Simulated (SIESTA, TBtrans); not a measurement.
# Transport through 2 layers of MgO(001) between Fe(100) leads (relaxed at zero bias, lead layers held), part 3 of 4

Aim: how much does the transmission of 2 layers of MgO(001) between Fe(100) leads (relaxed at zero bias, lead layers held) hang on the level of theory, and what does each level cost? The current runs along the third cell vector; the first and last atoms are layers of the leads.

SIESTA 5.4.2 and TBtrans 5.4.2; PBE, numerical atomic orbitals (DZP), PseudoDojo norm-conserving files converted to PSML; other levels are named step by step (the session's first sound run).

So far. Step 3 (The electrode): SIESTA lists orbital radii in bohr. The longest on the lead's atoms, 6.58 bohr, is 3.48 Å, so two such orbitals overlap up to 6.96 Å; the nearest atoms of layers two apart are 10.11 Å apart. The projectors of the pseudopotentials let the Hamiltonian reach a little farther than the overlap. Step 4 (The junction at zero bias, case PBE, DZP, periodic): This run is periodic; the leads' self-energies come in only at the next step.

## (5) T(E) at 0 V, case PBE, DZP, periodic

This step: PBE, numerical atomic orbitals (DZP), PseudoDojo norm-conserving files converted to PSML; Hamiltonian of the periodic cell between leads' self-energies (TBtrans 5.4.2).

T(E) comes from the Green function of the saved Hamiltonian with both leads attached, energy by energy.

File TBT.fdf:

```
TS.Voltage 0 eV
TBT.HS DEV.TSHS
%block TBT.k
  18 0 0 0.0
  0 18 0 0.0
  0 0 1 0.0
%endblock TBT.k
%block TBT.Contour.line
  from -1.02 eV to 1.02 eV
  delta 0.04 eV
  method mid-rule
%endblock TBT.Contour.line
TBT.T.Bulk true
TBT.DOS.Gf true
TBT.T.Eig 0
TBT.Elecs.Eta 0.0001 eV
%include DEV.fdf
```

Command:

```sh
OMP_NUM_THREADS=1 mpirun -n 4 tbtrans TBT.fdf > periodic.tbt0.out
```

Log:

```text
[set-up: chosen lines alone; mixer, timer, moment and ruler lines and repeats of a warning are left out throughout]
                           *  WELCOME TO TBtrans  *
reinit: Reading from file TBT.fdf
reinit: System Label: DEV
tbt: Number of transport k-points = 164
tbt: Electronic temperature (reference)             =  300.0000 K
tbt: No applied bias
tbt:           >> Electrodes <<
tbt: >> Left
tbt:   Chemical shift                               =    0.000000 eV
tbt:   Electronic temperature                       =  300.000000 K
tbt:   Electrode self-energy imaginary Eta          =  0.1000E-03 eV
tbt: >> Right
tbt:   Chemical shift                               =    0.000000 eV
tbt:   Electronic temperature                       =  300.000000 K
tbt:   Electrode self-energy imaginary Eta          =  0.1000E-03 eV
ts:              >> TBtrans contour <<
 Left principal cell is perfect!
 Right principal cell is perfect!
Region (8): [A]-device
  [ 7 -- 14 ]
  [ 1 -- 6 ]
  [ 15 -- 20 ]
  [ 10 -- 14 ]
Region (3): [TRI] device region
tbt: [memory] sum of electrode and sparse: 9.038 MB
tbt: Estimated file size of DEV.TBT_UP.nc: 11.210 MB
[...]
Currents (ensure entire Fermi function window):
Left -> Right, V [V] / I [A]:  0.00000     V /  0.00000     A
Left -> Right, V [V] / P [W]:  0.00000     V /  0.00000     W
[...]
tbt: Estimated file size of DEV.TBT_DN.nc: 11.210 MB
[...]
Currents (ensure entire Fermi function window):
Left -> Right, V [V] / I [A]:  0.00000     V /  0.00000     A
Left -> Right, V [V] / P [W]:  0.00000     V /  0.00000     W
```

Elapsed: 15 min, on 4 MPI ranks of Intel Xeon Platinum 8259CL at 2.50GHz (Skylake/Cascade Lake), shared host; peak memory 0.31 GiB.

This step gave:

| Property | Result |
| --- | --- |
| transmission of spin up | 0.06670 |
| transmission of spin down | 0.04860 |
| open channels, spin up | 1.942 |
| open channels, spin down | 0.8695 |
| conductance | 0.05052 G₀ |
| conductance per area | 4.89e13 S/m² |

Each spin. Transmission against energy, zero at the Fermi level:

| energy (eV) | up | down |
| --- | --- | --- |
| -1.000 | 0.0764 | 0.00702 |
| -0.960 | 0.0784 | 0.00712 |
| -0.880 | 0.0770 | 0.0151 |
| -0.840 | 0.0762 | 0.0263 |
| -0.800 | 0.0762 | 0.0388 |
| -0.720 | 0.0763 | 0.0469 |
| -0.680 | 0.0745 | 0.0461 |
| -0.640 | 0.0735 | 0.0350 |
| -0.560 | 0.0716 | 0.0214 |
| -0.520 | 0.0713 | 0.0153 |
| -0.440 | 0.0704 | 0.00867 |
| -0.400 | 0.0702 | 0.00725 |
| -0.360 | 0.0700 | 0.00609 |
| -0.280 | 0.0707 | 0.00459 |
| -0.240 | 0.0716 | 0.00399 |
| -0.200 | 0.0688 | 0.00344 |
| -0.120 | 0.0678 | 0.00302 |
| -0.080 | 0.0676 | 0.00718 |
| -0.040 | 0.0673 | 0.0351 |
| 0.000 | 0.0667 | 0.0486 |
| 0.040 | 0.0667 | 0.0236 |
| 0.080 | 0.0665 | 0.0471 |
| 0.120 | 0.0663 | 3.8e-4 |
| 0.200 | 0.0663 | 9.9e-4 |
| 0.240 | 0.0664 | 1.6e-4 |
| 0.280 | 0.0666 | 5.9e-4 |
| 0.360 | 0.0667 | 2.1e-4 |
| 0.400 | 0.0667 | 2.5e-4 |
| 0.440 | 0.0666 | 2.8e-4 |
| 0.520 | 0.0667 | 4.2e-4 |
| 0.560 | 0.0666 | 0.00113 |
| 0.640 | 0.0666 | 0.00201 |
| 0.680 | 0.0664 | 0.00222 |
| 0.720 | 0.0662 | 0.00244 |
| 0.800 | 0.0655 | 0.00870 |
| 0.840 | 0.0653 | 0.00893 |
| 0.880 | 0.0654 | 0.00755 |
| 0.960 | 0.0650 | 0.00934 |
| 1.000 | 0.0645 | 0.0122 |

At the mean Fermi level; k in fractions of b1, b2. Transmission by k, spin up, the first 40 of 164 rows:

| k1 | k2 | weight | t |
| --- | --- | --- | --- |
| -0.4444 | 0 | 0.006173 | 0.02123 |
| -0.3889 | 0 | 0.006173 | 0.007999 |
| -0.3333 | 0 | 0.006173 | 1.17e-4 |
| -0.2778 | 0 | 0.006173 | 0.02384 |
| -0.2222 | 0 | 0.006173 | 0.1163 |
| -0.1667 | 0 | 0.006173 | 0.3094 |
| -0.1111 | 0 | 0.006173 | 0.567 |
| -0.05556 | 0 | 0.006173 | 0.7652 |
| 0 | 0 | 0.003086 | 0.8305 |
| 0.5 | 0 | 0.003086 | 4.12e-9 |
| -0.4444 | 0.05556 | 0.006173 | 0.01665 |
| -0.3889 | 0.05556 | 0.006173 | 0.00824 |
| -0.3333 | 0.05556 | 0.006173 | 6.64e-4 |
| -0.2778 | 0.05556 | 0.006173 | 0.01927 |
| -0.2222 | 0.05556 | 0.006173 | 0.09643 |
| -0.1667 | 0.05556 | 0.006173 | 0.2614 |
| -0.1111 | 0.05556 | 0.006173 | 0.4967 |
| -0.05556 | 0.05556 | 0.006173 | 0.6956 |
| 0 | 0.05556 | 0.006173 | 0.7652 |
| 0.05556 | 0.05556 | 0.006173 | 0.6956 |
| 0.1111 | 0.05556 | 0.006173 | 0.4967 |
| 0.1667 | 0.05556 | 0.006173 | 0.2614 |
| 0.2222 | 0.05556 | 0.006173 | 0.09643 |
| 0.2778 | 0.05556 | 0.006173 | 0.01927 |
| 0.3333 | 0.05556 | 0.006173 | 6.64e-4 |
| 0.3889 | 0.05556 | 0.006173 | 0.00824 |
| 0.4444 | 0.05556 | 0.006173 | 0.01665 |
| 0.5 | 0.05556 | 0.006173 | 3.10e-9 |
| -0.4444 | 0.1111 | 0.006173 | 0.006401 |
| -0.3889 | 0.1111 | 0.006173 | 0.003721 |
| -0.3333 | 0.1111 | 0.006173 | 2.43e-4 |
| -0.2778 | 0.1111 | 0.006173 | 0.006707 |
| -0.2222 | 0.1111 | 0.006173 | 0.04836 |
| -0.1667 | 0.1111 | 0.006173 | 0.1516 |
| -0.1111 | 0.1111 | 0.006173 | 0.3221 |
| -0.05556 | 0.1111 | 0.006173 | 0.4967 |
| 0 | 0.1111 | 0.006173 | 0.567 |
| 0.05556 | 0.1111 | 0.006173 | 0.4967 |
| 0.1111 | 0.1111 | 0.006173 | 0.3221 |
| 0.1667 | 0.1111 | 0.006173 | 0.1516 |

Mulliken DOS an atom, spin up over height of the atomic layer and energy from the Fermi level.

Ten even steps from '_' (0.02 states/eV) to '@' (1.48 states/eV), each cell a mean:
```
..________..
..________..
..________..
____________
____________
____________
____________
____________
..________..
..________..
::________::
--..____..--
--..____..--
==..____..==
==..____..==
++..____..++
++::____::++
**::____::**
**::____::**
##--____--##
%%--____--%%
@@==____==@@
```
Columns: height of the atomic layer (Å) from 9.19 to 18.5 (not evenly spaced); rows upwards: energy from the Fermi level (eV) from -1 to 1.

At the mean Fermi level; k in fractions of b1, b2. Transmission by k, spin down, the first 40 of 164 rows:

| k1 | k2 | weight | t |
| --- | --- | --- | --- |
| -0.4444 | 0 | 0.006173 | 0.01387 |
| -0.3889 | 0 | 0.006173 | 1.75e-7 |
| -0.3333 | 0 | 0.006173 | 1.95e-6 |
| -0.2778 | 0 | 0.006173 | 1.34e-5 |
| -0.2222 | 0 | 0.006173 | 7.00e-5 |
| -0.1667 | 0 | 0.006173 | 1.03e-4 |
| -0.1111 | 0 | 0.006173 | 1.16e-4 |
| -0.05556 | 0 | 0.006173 | 1.63e-4 |
| 0 | 0 | 0.003086 | 4.08e-4 |
| 0.5 | 0 | 0.003086 | 0.01817 |
| -0.4444 | 0.05556 | 0.006173 | 0.03299 |
| -0.3889 | 0.05556 | 0.006173 | 0.1245 |
| -0.3333 | 0.05556 | 0.006173 | 0.05999 |
| -0.2778 | 0.05556 | 0.006173 | 0.3769 |
| -0.2222 | 0.05556 | 0.006173 | 1.09e-4 |
| -0.1667 | 0.05556 | 0.006173 | 1.79e-5 |
| -0.1111 | 0.05556 | 0.006173 | 8.32e-5 |
| -0.05556 | 0.05556 | 0.006173 | 1.81e-4 |
| 0 | 0.05556 | 0.006173 | 1.63e-4 |
| 0.05556 | 0.05556 | 0.006173 | 1.81e-4 |
| 0.1111 | 0.05556 | 0.006173 | 8.32e-5 |
| 0.1667 | 0.05556 | 0.006173 | 1.79e-5 |
| 0.2222 | 0.05556 | 0.006173 | 1.09e-4 |
| 0.2778 | 0.05556 | 0.006173 | 0.3769 |
| 0.3333 | 0.05556 | 0.006173 | 0.05999 |
| 0.3889 | 0.05556 | 0.006173 | 0.1245 |
| 0.4444 | 0.05556 | 0.006173 | 0.03299 |
| 0.5 | 0.05556 | 0.006173 | 0.02687 |
| -0.4444 | 0.1111 | 0.006173 | 1.83e-7 |
| -0.3889 | 0.1111 | 0.006173 | 0.9229 |
| -0.3333 | 0.1111 | 0.006173 | 0.4183 |
| -0.2778 | 0.1111 | 0.006173 | 0.004831 |
| -0.2222 | 0.1111 | 0.006173 | 1.04e-5 |
| -0.1667 | 0.1111 | 0.006173 | 7.82e-5 |
| -0.1111 | 0.1111 | 0.006173 | 1.05e-5 |
| -0.05556 | 0.1111 | 0.006173 | 8.32e-5 |
| 0 | 0.1111 | 0.006173 | 1.16e-4 |
| 0.05556 | 0.1111 | 0.006173 | 8.32e-5 |
| 0.1111 | 0.1111 | 0.006173 | 1.05e-5 |
| 0.1667 | 0.1111 | 0.006173 | 7.82e-5 |

Mulliken DOS an atom, spin down over height of the atomic layer and energy from the Fermi level.

log10 of the mean of each cell in states/eV. Values, 12 rows by 6 columns:
```
-0.5 -0.4 -2.0 -2.0 -0.4 -0.5
-0.8 -0.5 -2.2 -2.2 -0.5 -0.8
-1.1 -0.6 -2.4 -2.4 -0.6 -1.1
-1.2 -0.5 -2.5 -2.5 -0.5 -1.2
-0.9 -0.2 -2.1 -2.1 -0.2 -0.9
-0.3  0.6 -0.9 -1.0  0.5 -0.3
-0.6 -0.2 -1.9 -1.9 -0.2 -0.6
-0.4 -0.4 -2.0 -2.0 -0.4 -0.4
-0.3 -0.3 -1.9 -1.9 -0.3 -0.3
-0.1 -0.2 -1.7 -1.7 -0.2 -0.1
 0.0 -0.1 -1.6 -1.6 -0.1  0.0
-0.1 -0.2 -1.7 -1.7 -0.2 -0.1
```
Columns: height of the atomic layer (Å) from 9.19 to 18.5 (not evenly spaced); rows upwards: energy from the Fermi level (eV) from -1 to 1.

Each spin. The open channels of the lead by energy, zero at the Fermi level:

| energy (eV) | up | down |
| --- | --- | --- |
| -1.000 | 2.66 | 2.23 |
| -0.920 | 2.83 | 2.31 |
| -0.800 | 2.56 | 2.68 |
| -0.720 | 2.35 | 2.63 |
| -0.600 | 2.30 | 2.44 |
| -0.520 | 2.32 | 2.23 |
| -0.440 | 2.16 | 1.94 |
| -0.320 | 2.18 | 1.57 |
| -0.240 | 2.21 | 1.15 |
| -0.160 | 2.18 | 1.09 |
| -0.040 | 2.05 | 0.870 |
| 0.000 | 1.94 | 0.870 |
| 0.040 | 1.86 | 0.845 |
| 0.160 | 1.43 | 0.808 |
| 0.240 | 1.21 | 0.783 |
| 0.320 | 1.07 | 0.796 |
| 0.440 | 0.978 | 0.882 |
| 0.520 | 1.05 | 0.814 |
| 0.600 | 1.10 | 1.01 |
| 0.720 | 1.10 | 1.16 |
| 0.800 | 1.10 | 1.23 |
| 0.920 | 1.13 | 1.59 |
| 1.000 | 1.13 | 1.90 |

Each spin; device region. Density of states against energy, zero at the Fermi level; read off at these points; values in states/eV:

| energy (eV) | up | down |
| --- | --- | --- |
| -1.000 | 4.88 | 3.12 |
| -0.920 | 3.87 | 2.96 |
| -0.800 | 3.19 | 3.49 |
| -0.720 | 2.93 | 3.48 |
| -0.600 | 2.63 | 2.90 |
| -0.520 | 2.42 | 2.70 |
| -0.440 | 2.20 | 2.21 |
| -0.320 | 2.11 | 1.90 |
| -0.240 | 2.25 | 1.43 |
| -0.160 | 1.72 | 1.44 |
| -0.040 | 1.39 | 2.15 |
| 0.000 | 1.25 | 2.91 |
| 0.040 | 1.14 | 5.38 |
| 0.160 | 0.740 | 1.39 |
| 0.240 | 0.634 | 0.741 |
| 0.320 | 0.618 | 0.762 |
| 0.440 | 0.622 | 0.656 |
| 0.520 | 0.653 | 0.645 |
| 0.600 | 0.708 | 0.729 |
| 0.720 | 0.708 | 0.869 |
| 0.800 | 0.734 | 0.968 |
| 0.920 | 0.705 | 1.33 |
| 1.000 | 0.761 | 1.77 |

The conductance is 0.0505 G0. That is a thermal mean; T at the Fermi level itself gives 0.0576 G0, and T(E) is not smooth near it. By hand: With G0 = 2e²/h = 77.48 µS, G = 0.0505 × 77.48 µS = 3.91 µS, a resistance of 255 kΩ a cell. Per area that is a resistance of 0.0205 Ω µm².

## (6) The junction at zero bias, case basis SZP

This step: PBE, numerical atomic orbitals (SZP), PseudoDojo norm-conserving files converted to PSML; periodic run of the junction (SIESTA 5.4.2).

Changed here: basis SZP. A smaller basis is cheaper as a rule and a larger one more complete; the conductance shows what that is worth. The electrode was run again at this level first.

File DEV.fdf:

```
SystemLabel DEV
NumberOfAtoms 20
NumberOfSpecies 3
%block ChemicalSpeciesLabel
  1 26 Fe
  2 8 O
  3 12 Mg
%endblock ChemicalSpeciesLabel
LatticeConstant 1.0 Ang
%block LatticeVectors
  2.830000 0.000000 0.000000
  0.000000 2.830000 0.000000
  0.000000 0.000000 27.645000
%endblock LatticeVectors
AtomicCoordinatesFormat Ang
%block AtomicCoordinatesAndAtomicSpecies
  0.000000 0.000000 0.707500 1
  1.415000 1.415000 2.122500 1
  0.000000 0.000000 3.537500 1
  1.415000 1.415000 4.952500 1
  0.000000 0.000000 6.367500 1
  1.415000 1.415000 7.782500 1
  0.000000 0.000000 9.193637 1
  1.415000 1.415000 10.522327 1
  1.415000 1.415000 12.744628 2
  0.000000 0.000000 12.683281 3
  -0.000000 0.000000 14.899621 2
  1.415000 1.415000 14.962882 3
  0.000000 0.000000 17.122607 1
  1.415000 1.415000 18.451752 1
  0.000000 0.000000 19.862500 1
  1.415000 1.415000 21.277500 1
  0.000000 0.000000 22.692500 1
  1.415000 1.415000 24.107500 1
  0.000000 0.000000 25.522500 1
  1.415000 1.415000 26.937500 1
%endblock AtomicCoordinatesAndAtomicSpecies
%block DM.InitSpin
  1 2.50
  2 2.50
  3 2.50
  4 2.50
  5 2.50
  6 2.50
  7 2.50
  8 2.50
  13 2.50
  14 2.50
  15 2.50
  16 2.50
  17 2.50
  18 2.50
  19 2.50
  20 2.50
%endblock DM.InitSpin
XC.Functional GGA
XC.Authors PBE
PAO.BasisSize SZP
PAO.EnergyShift 0.01 Ry
PAO.SplitNorm 0.15
Mesh.Cutoff 300 Ry
ElectronicTemperature 300 K
Spin polarized
MaxSCFIterations 200
SCF.MustConverge true
SCF.DM.Tolerance 0.0001
SCF.H.Tolerance 0.001 eV
SCF.Mixer.Method Pulay
SCF.Mixer.Weight 0.05
SCF.Mixer.History 10
WriteMullikenPop 1
%block kgrid.MonkhorstPack
  10 0 0 0.0
  0 10 0 0.0
  0 0 2 0.0
%endblock kgrid.MonkhorstPack
%block TS.Elecs
  Left
  Right
%endblock TS.Elecs
%block TS.Elec.Left
  HS ELEC.TSHS
  DM-init bulk
  chemical-potential Left
  semi-inf-direction -A3
  electrode-position 1
  bulk true
  Eta 0.0001 eV
  Out-of-core true
  tbt.Out-of-core false
%endblock TS.Elec.Left
%block TS.Elec.Right
  HS ELEC.TSHS
  DM-init bulk
  chemical-potential Right
  semi-inf-direction +A3
  electrode-position end -1
  bulk true
  Eta 0.0001 eV
  Out-of-core true
  tbt.Out-of-core false
%endblock TS.Elec.Right
%block TS.ChemPots
  Left
  Right
%endblock TS.ChemPots
%block TS.ChemPot.Left
  mu V/2
  contour.eq
    begin
      C-Left
      T-Left
    end
%endblock TS.ChemPot.Left
%block TS.Contour.C-Left
  part circle
  from -110.0 eV + V/2 to -10 kT + V/2
  points 40
  method g-legendre
%endblock TS.Contour.C-Left
%block TS.Contour.T-Left
  part tail
  from prev to inf
  points 10
  method g-fermi
%endblock TS.Contour.T-Left
%block TS.ChemPot.Right
  mu -V/2
  contour.eq
    begin
      C-Right
      T-Right
    end
%endblock TS.ChemPot.Right
%block TS.Contour.C-Right
  part circle
  from -110.0 eV - V/2 to -10 kT - V/2
  points 40
  method g-legendre
%endblock TS.Contour.C-Right
%block TS.Contour.T-Right
  part tail
  from prev to inf
  points 10
  method g-fermi
%endblock TS.Contour.T-Right
TS.Elecs.Neglect.Principal true
TS.Contours.Eq.Pole 2.5 eV
%block TS.Contours.nEq
  neq
%endblock TS.Contours.nEq
%block TS.Contour.nEq.neq
  part line
  from -|V|/2 - 5 kT to |V|/2 + 5 kT
  delta 0.02 eV
  method mid-rule
%endblock TS.Contour.nEq.neq
Diag.ParallelOverK true
SaveElectrostaticPotential true
DM.UseSaveDM true
SolutionMethod diagon
TS.HS.Save true
```

Command:

```sh
OMP_NUM_THREADS=1 mpirun -n 4 siesta DEV.fdf > szp.scf0.out
```

Log:

```text
[...]
initatomlists: Number of atoms, orbitals, and projectors:     20   242   330
siesta: k-grid: Number of k-points = 116
Attempting to read DM from file... Failed...
InitMesh: MESH = 30 x 30 x 300 = 270000
[...]
iscf     Eharris(eV)        E_KS(eV)     FreeEng(eV)     dDmax    Ef(eV) dHmax(eV)
[...]
scf:   38   -58678.508205   -58678.508195   -58678.546799  0.000098 -3.852463  0.002920
   scf:   39   -58678.508200   -58678.508198   -58678.546800  0.000051 -3.852465  0.002011
   scf:   40   -58678.508198   -58678.508198   -58678.546802  0.000044 -3.852457  0.001432
   scf:   41   -58678.508195   -58678.508196   -58678.546802  0.000024 -3.852448  0.000873
[...]
SCF Convergence by DM+H criterion
max |DM_out - DM_in|         :     0.0000236858
max |H_out - H_in|      (eV) :     0.0008727999
SCF cycle converged after 41 iterations
siesta:         Total =  -58678.508196
siesta:         Fermi =      -3.852448
Job completed
```

The job ended after 6.9 min (4 MPI ranks; peak memory 0.97 GiB).

This step gave:

| Property | Result |
| --- | --- |
| free energy | -58678.5468 eV |
| Fermi energy | -3.852 eV |
| orbitals | 242 |

Mulliken moment by atom:

| atom | Mulliken moment (μB) |
| --- | --- |
| Fe1 | 2.13 |
| Fe2 | 2.14 |
| Fe3 | 2.17 |
| Fe4 | 2.17 |
| Fe5 | 2.18 |
| Fe6 | 2.31 |
| Fe7 | 2.29 |
| Fe8 | 3.06 |
| O9 | 0.05 |
| Mg10 | -0.07 |
| O11 | 0.05 |
| Mg12 | -0.07 |
| Fe13 | 3.06 |
| Fe14 | 2.29 |
| Fe15 | 2.31 |
| Fe16 | 2.17 |
| Fe17 | 2.17 |
| Fe18 | 2.17 |
| Fe19 | 2.14 |
| Fe20 | 2.13 |

The largest force on an atom between the electrode layers is 0.42 eV/Å.

(Continued in part 4 of 4.)

[Logs are printed without paths, hosts, clocks, repeated set-up lines and the standing remarks that a program may print on its own settings, such as how far it seeks lower states.]

[Hosts, paths, dates, database ids (printed as entryN), source tags and the programs' standing remarks are cut or masked in the printed files.]

[The hand estimate by Mott's formula is printed only where it lies within 25 % of the full integral.]
